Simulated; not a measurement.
The electronic bands computed for armchair graphene nanoribbon (N = 12, H edges).

Level of theory: DFT PBE, plane waves, PAW; relaxation at a fixed period. Settings: stretch 1.02, cutoff 420 eV, 1×1×14 k-mesh, Fermi-Dirac occupations, smearing width 0.05 eV, PAW set soft 2. Values taken over the cell's volume include its vacuum. The program's warnings: stress SCF threshold loose.

The electronic bands at the labelled points (eV, zero at the Fermi level; v1 is the highest filled band, c1 the lowest empty one):

```tsv
point	v4	v3	v2	v1	c1	c2	c3	c4
Γ	-1.94	-1.29	-0.71	-0.41	0.41	0.78	1.14	1.52
halfway	-2.81	-2.19	-1.96	-1.66	1.53	1.81	2.17	2.87
Z	-3.06	-3.06	-2.36	-2.36	1.94	1.94	2.86	2.86
```

Question: What are the main numbers here, and why do they look so?

The 100 valence electrons fill 50 bands exactly, which allows a gap. The path shows a direct gap of 0.81 eV (valence top at Γ, conduction bottom at Γ).

Cost of the run (relaxation of atoms and bands, PBE, HC6, 28 atoms, k-mesh 1×1×14, cutoff 420 eV): 65 s of wall time on 4 threads of Arm Neoverse V2, shared host.

[Logs are printed without paths, hosts, clocks, repeated set-up lines and the standing remarks that a program may print on its own settings, such as how far it seeks lower states.]

[Hosts, paths, dates, database ids (printed as entryN), source tags and the programs' standing remarks are cut or masked in the printed files.]
